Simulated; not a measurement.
**GaAs/InP: short-period superlattices**

Wanted: band edges and complex bands along the stacking of GaAs/InP. The crystals are GaAs zinc blende(001) and InP zinc blende(001), on a common net of side 4.066 Å (+0.0 % and -3.5 % against typed lattice constants near PBE's). Layer spacings come from each crystal relaxed along the normal on that net, and the joins take bond lengths estimated from both crystals. The stacks are then relaxed. The first steps treat the bulk crystals alone. r2SCAN has lattice constants of its own, so the true strain differs.

Calculated with an electronic-structure code; r2SCAN DFT, plane waves, PAW files, in the first sound run; inputs show where later runs differ.

### 1. The starting structure

It takes space group F-43m (No. 216, cubic). Conventional cell: a = 5.750 Å, b = 5.750 Å, c = 5.750 Å, α = 90.00°, β = 90.00°, γ = 90.00°. Ga has 4 As at 2.49 Å nearest. Nearest to As lie 4 Ga at 2.49 Å. Farther neighbours are not listed.

### 2. Relaxing along the normal, strain 0, crystal GaAs zinc blende(001)

The crystal is held to the common net and relaxed along the normal.

Contents of input.yaml:

```yaml
crystal:
  lattice:
    - [4.0658639918, 0.0, 0.0]
    - [0.0, 4.0658639918, 0.0]
    - [0.0, 0.0, 5.75]
  atoms:
    - { symbol: Ga, position: [0.0, 0.0, 0.0] }
    - { symbol: As, position: [0.5, 0.0, 0.25] }
    - { symbol: Ga, position: [0.5, 0.5, 0.5] }
    - { symbol: As, position: [0.0, 0.5, 0.75] }
kpoints:
  mp_grid: { grid: [6, 6, 4] }
scf:
  occupations: { method: fixed }
  max_iter: 120
hamiltonian:
  xc: r2scan
output: {}
relax:
  f_tol: 0.01
  max_steps: 40
  cell: { fix: [a, b, angles] }
```

Run with:

```bash
> dft run input.yaml --threads 8 --pin off --max-ram 20480MiB --backend cpu --events-out ev --progress --plain --runs-dir out
```

Numbers of over 12 decimals in the logs are rounded to 6 here.

The program printed:

```text
Engine: dft, aarch64-unknown-linux-gnu
Pseudopotentials: kind: paw
Pseudopotential: Ga, paw, valence charge 13, recommended cutoff 500 eV (meta_gga), Ga.paw
Pseudopotential: As, paw, valence charge 15, recommended cutoff 500 eV (meta_gga), As.paw
Functional definition: r2SCAN
  parameter k0 = 0.174
  parameter k1 = 0.065
  parameter a1 = 4.9479
  exchange = r2scan_x(k0 = k0, k1 = k1, a1 = a1)
  correlation = r2scan_c
Crystal: 4 atoms, lattice volume = 95.055 Å³
Basis set: ecut = 500 eV, 2429 PW (Γ), exchange–correlation on 120×120×180 points (64 copies of the dense FFT grid, shifted against one another)
Bands: 34, of which v1, the nominal top of the filled ones, is band 28 counted from 1 (27 counted from 0)
Symmetry: 16 space group operations
Space group: F-43m (ITA 216), of the structure as read, at distance tolerance 4.6e-5 Å
k-points: 30 of 144 (time reversal used)
Non-local potential: Ga, projectors of the file, l = 0: 2, l = 1: 2, l = 2: 3, l = 3: 1
Non-local potential: As, projectors of the file, l = 0: 2, l = 1: 2, l = 2: 3, l = 3: 1
PAW form: soft (Blöchl's): semilocal exchange-correlation on the pseudo side does not see the compensation charge
PAW frozen core: Ga, regenerated for the run's functional (the file was generated under x = pbe(κ = 0.804, μ = 0.219515), c = pbe(β = 0.066725))
PAW frozen core: As, regenerated for the run's functional (the file was generated under x = pbe(κ = 0.804, μ = 0.219515), c = pbe(β = 0.066725))
PAW one-centre angular grid: Ga, 590 points (default); XC on 160 Gauss nodes
PAW one-centre angular grid: As, 590 points (default); XC on 160 Gauss nodes
Initial density: superposition of atomic densities (neutral atoms: chi_scale 0, normalization atom), corrected by the library's trained network
Initial wavefunctions: pseudopotential atomic-orbital guess
Functional: x = r2scan, c = r2scan; τ floored in thin density (d = 2e-4 eV/Å³)
SCF iter   1: F=—  HF=-17311.449382 eV  |F-HF|=—  |Δ(HF+E_count)|=         —  Δρ=7.95e-3  dr2=2.22e-2  dr2_τ=7.29e-3  ethr=1.77e-3  ⟨swp⟩=4.2  Hψ=3380  notcnv=0  defer=95
preconditioner: auto → Resta (q_TF=auto, 2.498 Å⁻¹)  ε∞=3.2  [insulator: Δε(μ)=0.553 eV  Ē_g=15.269 eV  n_scr=28 (ndim 8)  ℏωp=22.9 eV  f_vac=0.104  ε∞_Penn≈3.2]
SCF iter   2: F=—  HF=-17311.462911 eV  |F-HF|=—  |Δ(HF+E_count)|=   1.35e-2  Δρ=2.04e-3  dr2=2.71e-3  dr2_τ=7.42e-5  ethr=3.97e-5  ⟨swp⟩=2.7  Hψ=2202  notcnv=0  defer=117
SCF iter   3: F=—  HF=-17311.462649 eV  |F-HF|=—  |Δ(HF+E_count)|=   2.62e-4  Δρ=1.77e-3  dr2=1.42e-3  dr2_τ=7.59e-6  ethr=4.84e-6  ⟨swp⟩=2.0  Hψ=1566  notcnv=0  defer=90
automatic band count: iteration 3 solves 33 bands in place of 34: the levels show a gap, and the empty bands left out lie too high to hold charge; the band table lists the bands solved (type scf.n_extra_bands for more)
SCF iter   4: F=—  HF=-17311.462890 eV  |F-HF|=—  |Δ(HF+E_count)|=   2.41e-4  Δρ=3.18e-4  dr2=8.83e-5  dr2_τ=1.33e-6  ethr=2.53e-6  ⟨swp⟩=3.0  Hψ=1866  notcnv=0  defer=90
SCF iter   5: F=—  HF=-17311.462858 eV  |F-HF|=—  |Δ(HF+E_count)|=   3.14e-5  Δρ=1.01e-4  dr2=1.06e-5  dr2_τ=1.83e-7  ethr=1.58e-7  ⟨swp⟩=2.0  Hψ=1806  notcnv=0  defer=26
SCF iter   6: F=—  HF=-17311.462865 eV  |F-HF|=—  |Δ(HF+E_count)|=   6.63e-6  Δρ=3.52e-5  dr2=2.25e-6  dr2_τ=2.34e-8  ethr=1.90e-8  ⟨swp⟩=2.0  Hψ=1441  notcnv=0  defer=30
SCF iter   7: F=—  HF=-17311.462866 eV  |F-HF|=—  |Δ(HF+E_count)|=   5.76e-7  Δρ=9.53e-6  dr2=1.54e-7  dr2_τ=9.37e-10  ethr=4.02e-9  ⟨swp⟩=2.0  Hψ=1206  notcnv=0  defer=35
SCF iter   8: F=-17311.462866 eV  HF=-17311.462866 eV  |F-HF|=2.00e-10  |Δ(HF+E_count)|=   4.79e-9  Δρ=1.22e-6  dr2=2.36e-9  dr2_τ=1.60e-11  ethr=1.79e-10  ⟨swp⟩=4.0  Hψ=3584  notcnv=0
SCF 1 converged in 8 iterations: F = -17311.462866 eV  dr2 = 2.36e-9
  greatest PAW one-centre occupation: 0.999 electrons in one spin orbital (limit 2), on the As atom at site 3 (counted from 0), in its partial waves of l = 2
relax step   1: F+E_penalty+E_count = -17311.46286561 eV  Δ(F+E_penalty+E_count) = +0.000e0 eV  max|allowed force component| = 3.469e-17 eV/Å  Δτ_max = 0.0000 Å  P = -2.883 GPa  Ω = 95.055 Å³  fix = [a, b, alpha, beta, gamma]  reactions: a -2.827, b -2.827 GPa  (8 SCF iters, dr2 threshold 1.00e-7 eV, accepted)
Crystal: 4 atoms, lattice volume = 92.306 Å³
Basis set: ecut = 500 eV, 2373 PW (Γ), exchange–correlation on 120×120×180 points (64 copies of the dense FFT grid, shifted against one another)
Initial density: handed on by an earlier stage of this run
Initial wavefunctions: those handed on with the density
iter 1 solved again at ethr=3.56e-6 eV; its pass at ethr=3.10e-3 eV (dr2=1.99e-3 eV) is discarded
SCF iter   1: F=—  HF=-17311.469900 eV  |F-HF|=—  |Δ(HF+E_count)|=         —  Δρ=1.45e-3  dr2=2.00e-3  dr2_τ=4.43e-3  ethr=3.56e-6  ⟨swp⟩=1.6  Hψ=4951  notcnv=0  defer=57
automatic band count: iteration 1 solves 32 bands in place of 34: the levels show a gap, and the empty bands left out lie too high to hold charge; the band table lists the bands solved (type scf.n_extra_bands for more)
preconditioner: auto → Resta (q_TF=auto, 2.510 Å⁻¹)  ε∞=3.6  [insulator: Δε(μ)=0.693 eV  Ē_g=14.450 eV  n_scr=28 (ndim 8)  ℏωp=23.2 eV  f_vac=0.082  ε∞_Penn≈3.6]
SCF iter   2: F=—  HF=-17311.488328 eV  |F-HF|=—  |Δ(HF+E_count)|=   1.84e-2  Δρ=1.12e-3  dr2=1.30e-3  dr2_τ=7.79e-6  ethr=3.56e-6  ⟨swp⟩=3.0  Hψ=1636  notcnv=0  defer=60
SCF iter   3: F=—  HF=-17311.488501 eV  |F-HF|=—  |Δ(HF+E_count)|=   1.73e-4  Δρ=5.23e-4  dr2=2.92e-4  dr2_τ=2.26e-6  ethr=2.32e-6  ⟨swp⟩=2.0  Hψ=1225  notcnv=0  defer=60
SCF iter   4: F=—  HF=-17311.488604 eV  |F-HF|=—  |Δ(HF+E_count)|=   1.04e-4  Δρ=2.58e-4  dr2=2.72e-5  dr2_τ=4.96e-7  ethr=5.22e-7  ⟨swp⟩=2.0  Hψ=1860  notcnv=0  defer=60
SCF iter   5: F=—  HF=-17311.488582 eV  |F-HF|=—  |Δ(HF+E_count)|=   2.19e-5  Δρ=1.10e-4  dr2=1.08e-5  dr2_τ=8.26e-8  ethr=4.85e-8  ⟨swp⟩=2.0  Hψ=1710  notcnv=0  defer=57
SCF iter   6: F=-17311.488583 eV  HF=-17311.488583 eV  |F-HF|=1.08e-7  |Δ(HF+E_count)|=   4.50e-7  Δρ=1.76e-5  dr2=3.48e-7  dr2_τ=2.76e-9  ethr=7.14e-10  ⟨swp⟩=3.4  Hψ=3984  notcnv=0
SCF 2 converged in 6 iterations: F = -17311.488583 eV  dr2 = 3.48e-7
relax step   2: F+E_penalty+E_count = -17311.48858280 eV  Δ(F+E_penalty+E_count) = -2.572e-2 eV  max|allowed force component| = 5.898e-17 eV/Å  Δτ_max = 0.0000 Å  P = -1.030 GPa  Ω = 92.306 Å³  energy of the carried Pulay correction = +6.502e-4 eV  fix = [a, b, alpha, beta, gamma]  reactions: a -1.599, b -1.599 GPa  (6 SCF iters, dr2 threshold 4.00e-7 eV, accepted)
Crystal: 4 atoms, lattice volume = 92.401 Å³
Basis set: ecut = 500 eV, 2397 PW (Γ), exchange–correlation on 120×120×180 points (64 copies of the dense FFT grid, shifted against one another)
iter 1 solved again at ethr=5.44e-9 eV; its pass at ethr=3.10e-3 eV (dr2=3.05e-6 eV) is discarded
SCF iter   1: F=—  HF=-17311.488562 eV  |F-HF|=—  |Δ(HF+E_count)|=         —  Δρ=5.53e-5  dr2=2.46e-6  dr2_τ=5.70e-6  ethr=5.44e-9  ⟨swp⟩=3.1  Hψ=4369  notcnv=0  defer=9
automatic band count: iteration 1 solves 32 bands in place of 34: the levels show a gap, and the empty bands left out lie too high to hold charge; the band table lists the bands solved (type scf.n_extra_bands for more)
preconditioner: auto → Resta (q_TF=auto, 2.510 Å⁻¹)  ε∞=3.6  [insulator: Δε(μ)=0.725 eV  Ē_g=14.433 eV  n_scr=28 (ndim 8)  ℏωp=23.2 eV  f_vac=0.089  ε∞_Penn≈3.6]
SCF iter   2: F=—  HF=-17311.488591 eV  |F-HF|=—  |Δ(HF+E_count)|=   2.87e-5  Δρ=4.77e-5  dr2=2.12e-6  dr2_τ=1.04e-8  ethr=4.39e-9  ⟨swp⟩=2.3  Hψ=1516  notcnv=0  defer=16
SCF iter   3: F=—  HF=-17311.488591 eV  |F-HF|=—  |Δ(HF+E_count)|=   3.04e-7  Δρ=2.15e-5  dr2=4.31e-7  dr2_τ=3.55e-9  ethr=3.79e-9  ⟨swp⟩=2.0  Hψ=1147  notcnv=0  defer=19
SCF iter   4: F=—  HF=-17311.488591 eV  |F-HF|=—  |Δ(HF+E_count)|=   1.79e-7  Δρ=7.93e-6  dr2=4.67e-8  dr2_τ=4.83e-10  ethr=7.69e-10  ⟨swp⟩=2.0  Hψ=1799  notcnv=0  defer=19
SCF iter   5: F=-17311.488591 eV  HF=-17311.488591 eV  |F-HF|=2.50e-9  |Δ(HF+E_count)|=   3.62e-8  Δρ=4.01e-6  dr2=1.34e-8  dr2_τ=1.26e-10  ethr=5.20e-11  ⟨swp⟩=5.0  Hψ=4044  notcnv=0
SCF 3 converged in 5 iterations: F = -17311.488591 eV  dr2 = 1.34e-8
relax step   3: F+E_penalty+E_count = -17311.48859126 eV  Δ(F+E_penalty+E_count) = -8.460e-6 eV  max|allowed force component| = 9.010e-17 eV/Å  Δτ_max = 0.0000 Å  P = -1.099 GPa  Ω = 92.401 Å³  energy of the carried Pulay correction = +6.272e-4 eV  fix = [a, b, alpha, beta, gamma]  reactions: a -1.647, b -1.647 GPa  (5 SCF iters, dr2 threshold 2.91e-8 eV, accepted)
Initial wavefunctions: pseudopotential atomic-orbital guess (no wavefunctions were taken with the density)
iter 1 solved again at ethr=1.70e-7 eV; its pass at ethr=3.10e-3 eV (dr2=9.49e-5 eV) is discarded
SCF iter   1: F=—  HF=-17311.488046 eV  |F-HF|=—  |Δ(HF+E_count)|=         —  Δρ=3.43e-5  dr2=3.59e-7  dr2_τ=3.80e-7  ethr=1.70e-7  ⟨swp⟩=2.0  Hψ=5545  notcnv=0  defer=119
preconditioner: auto → Resta (q_TF=auto, 2.510 Å⁻¹)  ε∞=3.3  [insulator: Δε(μ)=0.724 eV  Ē_g=15.270 eV  n_scr=28 (ndim 8)  ℏωp=23.2 eV  f_vac=0.088  ε∞_Penn≈3.3]
SCF iter   2: F=—  HF=-17311.488046 eV  |F-HF|=—  |Δ(HF+E_count)|=   1.25e-7  Δρ=2.31e-5  dr2=2.26e-7  dr2_τ=8.97e-9  ethr=6.41e-10  ⟨swp⟩=2.0  Hψ=1492  notcnv=0  defer=66
SCF iter   3: F=—  HF=-17311.488046 eV  |F-HF|=—  |Δ(HF+E_count)|=   7.40e-8  Δρ=3.25e-6  dr2=4.19e-9  dr2_τ=7.45e-10  ethr=4.03e-10  ⟨swp⟩=2.0  Hψ=1504  notcnv=0  defer=66
SCF iter   4: F=—  HF=-17311.488046 eV  |F-HF|=—  |Δ(HF+E_count)|=   1.37e-8  Δρ=1.47e-6  dr2=1.19e-9  dr2_τ=1.16e-11  ethr=7.47e-12  ⟨swp⟩=2.0  Hψ=1512  notcnv=0  defer=66
SCF iter   5: F=—  HF=-17311.488046 eV  |F-HF|=—  |Δ(HF+E_count)|=  2.04e-10  Δρ=3.76e-7  dr2=4.02e-11  dr2_τ=2.96e-12  ethr=2.13e-12  ⟨swp⟩=2.1  Hψ=1554  notcnv=0  defer=66
SCF iter   6: F=-17311.488046 eV  HF=-17311.488046 eV  |F-HF|=1.09e-11  |Δ(HF+E_count)|=  1.35e-10  Δρ=2.26e-7  dr2=2.09e-11  dr2_τ=4.19e-13  ethr=1.00e-12  ⟨swp⟩=4.0  Hψ=3534  notcnv=0
SCF 4 converged in 6 iterations: F = -17311.488046 eV  dr2 = 2.09e-11
relax step   4: F+E_penalty+E_count = -17311.48804594 eV  Δ(F+E_penalty+E_count) = +5.453e-4 eV  max|allowed force component| = 9.292e-17 eV/Å  Δτ_max = 0.0000 Å  P = -1.104 GPa  Ω = 92.401 Å³  fix = [a, b, alpha, beta, gamma]  reactions: a -1.650, b -1.650 GPa  stress off target by 1.29e-2 GPa on what of the cell is left free  SCF on the basis re-selected at this cell (its energy is not comparable with the rows above)  (6 SCF iters)
basis re-selected at this cell: Δ(F+E_penalty+E_count) = +5.453e-4 eV, ΔP = -0.005 GPa vs the last step (what re-selecting the basis moved, of the pressure what is left beyond the Pulay correction that the steps carried, after the strain that the cell walked since its last selection, with what the two solves' SCF thresholds leave and, on support functions, any second-order correction that the steps lacked; it is no m [...]
SCF converged after 6 iterations
Free energy (F): -17311.488046 eV
Harris-Foulkes:  -17311.488046 eV  (|F-HF|=1.09e-11)
Internal energy: -17311.488046 eV  (E = F + TS)
E sigma→0 (E₀):  -17311.488046 eV
Fermi energy:    7.743158 eV
--- Per-component energies (eV) ---
  E_band       = -676.643672
  E_kinetic    = 435.967348
  E_local      = -7902.103759  (includes V_loc(G=0)·N_el)
  E_nonlocal   = -485.697352
  E_hartree    = 3979.441558
  E_xc         = -272.575520
  E_vxc        = -286.939069  (∫ρ·V_xc dr)
  E_paw        = -7704.268625  (= ΣΔE_a)
  E_vpaw       = -411.758561  (= ΣTr[D̂ρ^β])
  E_aug_tail   = -0.000091  (compensation charges beyond the density's cutoff)
  E_vtau       = 15.004843  (kinetic-family band-sum trace: ∫τ·v_τ [+ j·A + Jᵃ·Aᵃ] dr)
  E_ewald      = -5358.030650
  E_core_change = -4.220955  (= ΣΔE_core)
  E_smearing   = -0.000000  (= −TS)
  E_closure    = -0.000000  (closes the sum)
  Σ components = -17311.488046   (vs F -17311.488046, Δ=0.00e0)
--- Forces (eV/Å), atoms counted from 1 ---
  atom   1  Ga    -0.00000000    -0.00000000    -0.00000000
  atom   2  As     0.00000000     0.00000000     0.00000000
  atom   3  Ga    -0.00000000    -0.00000000     0.00000000
  atom   4  As     0.00000000     0.00000000     0.00000000
  max |Σ_I F_I| component: 3.01e-16 eV/Å
--- Stress (GPa, compression-positive) ---
       -1.650174      -0.000000       0.000000
       -0.000000      -1.650174       0.000000
        0.000000       0.000000      -0.012881
  P = ⅓ Tr σ = -1.1044 GPa (-11.044 kbar)
--- Relaxed structure (3 steps of the walk, 3 accepted, 1 SCFs on fresh bases) ---
  F+E_penalty+E_count = -17311.48804594 eV   max|allowed force component| = 9.292e-17 eV/Å   (the final SCF, on the basis selected at the relaxed cell)
  cell:  # Å, volume = 92.4013 Å³
    - [4.0658639918, 0.0, 0]
    - [0.0, 4.0658639918, 0]
    - [0, 0, 5.589492]
  atoms:
    - { symbol: Ga, position: [0, 0, 0] }
    - { symbol: As, position: [0.5, 0, 0.250000] }
    - { symbol: Ga, position: [0.5, 0.5, 0.500000] }
    - { symbol: As, position: [0, 0.5, 0.750000] }
```

The job ended after 8.1 s (8 threads of Arm Neoverse V2, shared host; peak memory 0.62 GiB; 59 s of CPU time).

The steps of the relaxation:

```csv
step,energy less that of the first step (eV),largest force component (eV/Å),pressure (GPa),volume (Å³)
1,0.0000,0.0000,-2.88,95.05
2,-0.0257,0.0000,-1.03,92.31
3,-0.0257,0.0000,-1.10,92.40
4*,-0.0252,0.0000,-1.10,92.40
```

Relaxation steps marked * repeat the geometry before them on a plane-wave basis chosen anew for their cell, so energy and pressure can jump there.

Forces are held to the 16 operations that the run works with; a distortion that breaks them can't arise in this run.

```
     cell as run  before  after  change
           a (Å)   4.066  4.066  -0.0 %
           b (Å)   4.066  4.066  -0.0 %
           c (Å)   5.750  5.589  -2.8 %
volume (Å³/atom)   23.76  23.10  -2.8 %
```

Final coordinates:

```xyz
4
Lattice="4.0659 0.0000 0.0000 0.0000 4.0659 0.0000 0.0000 0.0000 5.5895" Properties=species:S:1:pos:R:3 pbc="T T T"
Ga    0.0000    0.0000    0.0000
As    2.0329    0.0000    1.3974
Ga    2.0329    2.0329    2.7947
As    0.0000    2.0329    4.1921
```

This step gave:

| Item | Value |
| --- | --- |
| free energy | -17311.4880 eV |
| Fermi energy | 7.743 eV |
| pressure | -1.104 GPa |

### 3. The bulk crystal and its band edges, strain 0, crystal GaAs zinc blende(001)

The band edges of this cell are searched, off the mesh as well.

input.yaml: that of step 2 with these lines changed.

```diff
@@ -4,3 +4,3 @@
     - [0.0, 4.0658639918, 0.0]
-    - [0.0, 0.0, 5.75]
+    - [0.0, 0.0, 5.5894917957]
   atoms:
@@ -12,2 +12,3 @@
   mp_grid: { grid: [6, 6, 4] }
+  band_path: { path: [VBM, CBM], npoints: 24 }
 scf:
@@ -17,6 +18,7 @@
   xc: r2scan
-output: {}
-relax:
-  f_tol: 0.01
-  max_steps: 40
-  cell: { fix: [a, b, angles] }
+output:
+  eigenvalues: true
+checkpoint:
+  write: GaAs.run
+  compress: false
+  write_wavefunctions: false
```

The program printed:

```text
[...]
Crystal: 4 atoms, lattice volume = 92.401 Å³
Basis set: ecut = 500 eV, 2397 PW (Γ), exchange–correlation on 120×120×180 points (64 copies of the dense FFT grid, shifted against one another)
Bands: 34, of which v1, the nominal top of the filled ones, is band 28 counted from 1 (27 counted from 0)
Symmetry: 16 space group operations
[...]
k-points: 30 of 144 (time reversal used)
[...]
SCF iter   1: F=—  HF=-17311.471888 eV  |F-HF|=—  |Δ(HF+E_count)|=         —  Δρ=8.02e-3  dr2=2.21e-2  dr2_τ=8.11e-3  ethr=1.77e-3  ⟨swp⟩=4.5  Hψ=3405  notcnv=0  defer=108
[...]
SCF iter   8: F=-17311.488046 eV  HF=-17311.488046 eV  |F-HF|=3.57e-10  |Δ(HF+E_count)|=   9.04e-9  Δρ=1.15e-6  dr2=2.03e-9  dr2_τ=1.42e-11  ethr=1.79e-10  ⟨swp⟩=8.6  Hψ=3680  notcnv=0
SCF 1 converged in 8 iterations: F = -17311.488046 eV  dr2 = 2.03e-9
[...]
NSCF: frozen V_eff on 40 k-points
[...]
SCF converged after 8 iterations
Free energy (F): -17311.488046 eV
[...]
Internal energy: -17311.488046 eV  (E = F + TS)
E sigma→0 (E₀):  -17311.488046 eV
Fermi energy:    7.743140 eV
[...]
--- Band table (eV; the first three rows and the last of 30) ---
  k-point 0: bands = [... 24 lower, 4.8165, 7.5838, 7.5838, 7.7431, 8.4675, 9.3223, 9.4179, 11.6299, ... 2 higher]
  k-point 1: bands = [... 24 lower, 5.0860, 5.7789, 6.9195, 6.9195, 9.2427, 10.1882, 10.2135, 11.0413, ... 2 higher]
  k-point 2: bands = [... 24 lower, 5.8509, 5.8509, 5.8509, 5.8509, 9.7642, 9.7642, 11.2658, 11.2658, ... 2 higher]
  k-point 29: bands = [... 24 lower, 4.1073, 4.1073, 4.3059, 4.3059, 12.7698, 12.7698, 12.8741, 12.8741, ... 2 higher]
```

The job ended after 8.4 s (8 threads; peak memory 0.62 GiB).

The column dr2 measures how far the density is from self-consistency, as an energy; F and HF (Harris–Foulkes) agree once it is small.

Numbers from this step:

```
gap on the k-mesh   : 0.7244 eV
gap on path         : 0.7244 eV, by band count; negative where bands overlap
edge places on path : 0, 0 1/A along the path
```

Levels at VBM (eV): -6.87, -2.93, -2.93, -0.16, -0.16, 0.00, 0.72, 1.58, 1.67, 3.89, 3.97, 3.97.

The searched edges give 0.724 eV, as on the mesh.

(Continued in part 2 of 7.)

[Logs are printed without paths, hosts, clocks, repeated set-up lines and the standing remarks that a program may print on its own settings, such as how far it seeks lower states.]

[Hosts, paths, dates, database ids (printed as entryN), source tags and the programs' standing remarks are cut or masked in the printed files.]
